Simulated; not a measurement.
```json
{"subject": "Be2Sn (model cell, started as antifluorite): relaxing the cell for a phonon run", "lattice_ang": [[0.0, 2.8807, 2.8807], [2.8807, 0.0, 2.8807], [2.8807, 2.8807, 0.0]], "atoms": [["Sn", 0.0, 0.0, 0.0], ["Be", 0.25, 0.25, 0.25], ["Be", 0.75, 0.75, 0.75]], "method": "DFT PBEsol, scalar-relativistic, plane waves, PAW", "program": "unnamed code", "settings_of_one_run": "cutoff 420 eV, 12×12×12 k-mesh, Methfessel-Paxton occupations, smearing width 0.15 eV", "cost": "3 runs, 6.3 s in all on 4 threads of Arm Neoverse V2, shared host (the runs of this entry)", "notes": "The structure was built from a prototype and need not be the compound’s stable phase. Spin-orbit coupling is left out, which can matter for the heavy elements here. The starting cell was built on a prototype and not taken from a measurement, so the phase need not exist.", "results": {"space_group_after_relaxation_within_0p01_a": "Fm-3m", "lattice_constant_a": "5.761 Å", "lattice_constant_b": "5.761 Å", "lattice_constant_c": "5.761 Å", "volume_per_atom": "15.9 Å³"}}
```

[Logs are printed without paths, hosts, clocks, repeated set-up lines and the standing remarks that a program may print on its own settings, such as how far it seeks lower states.]

[Hosts, paths, dates, database ids (printed as entryN), source tags and the programs' standing remarks are cut or masked in the printed files.]
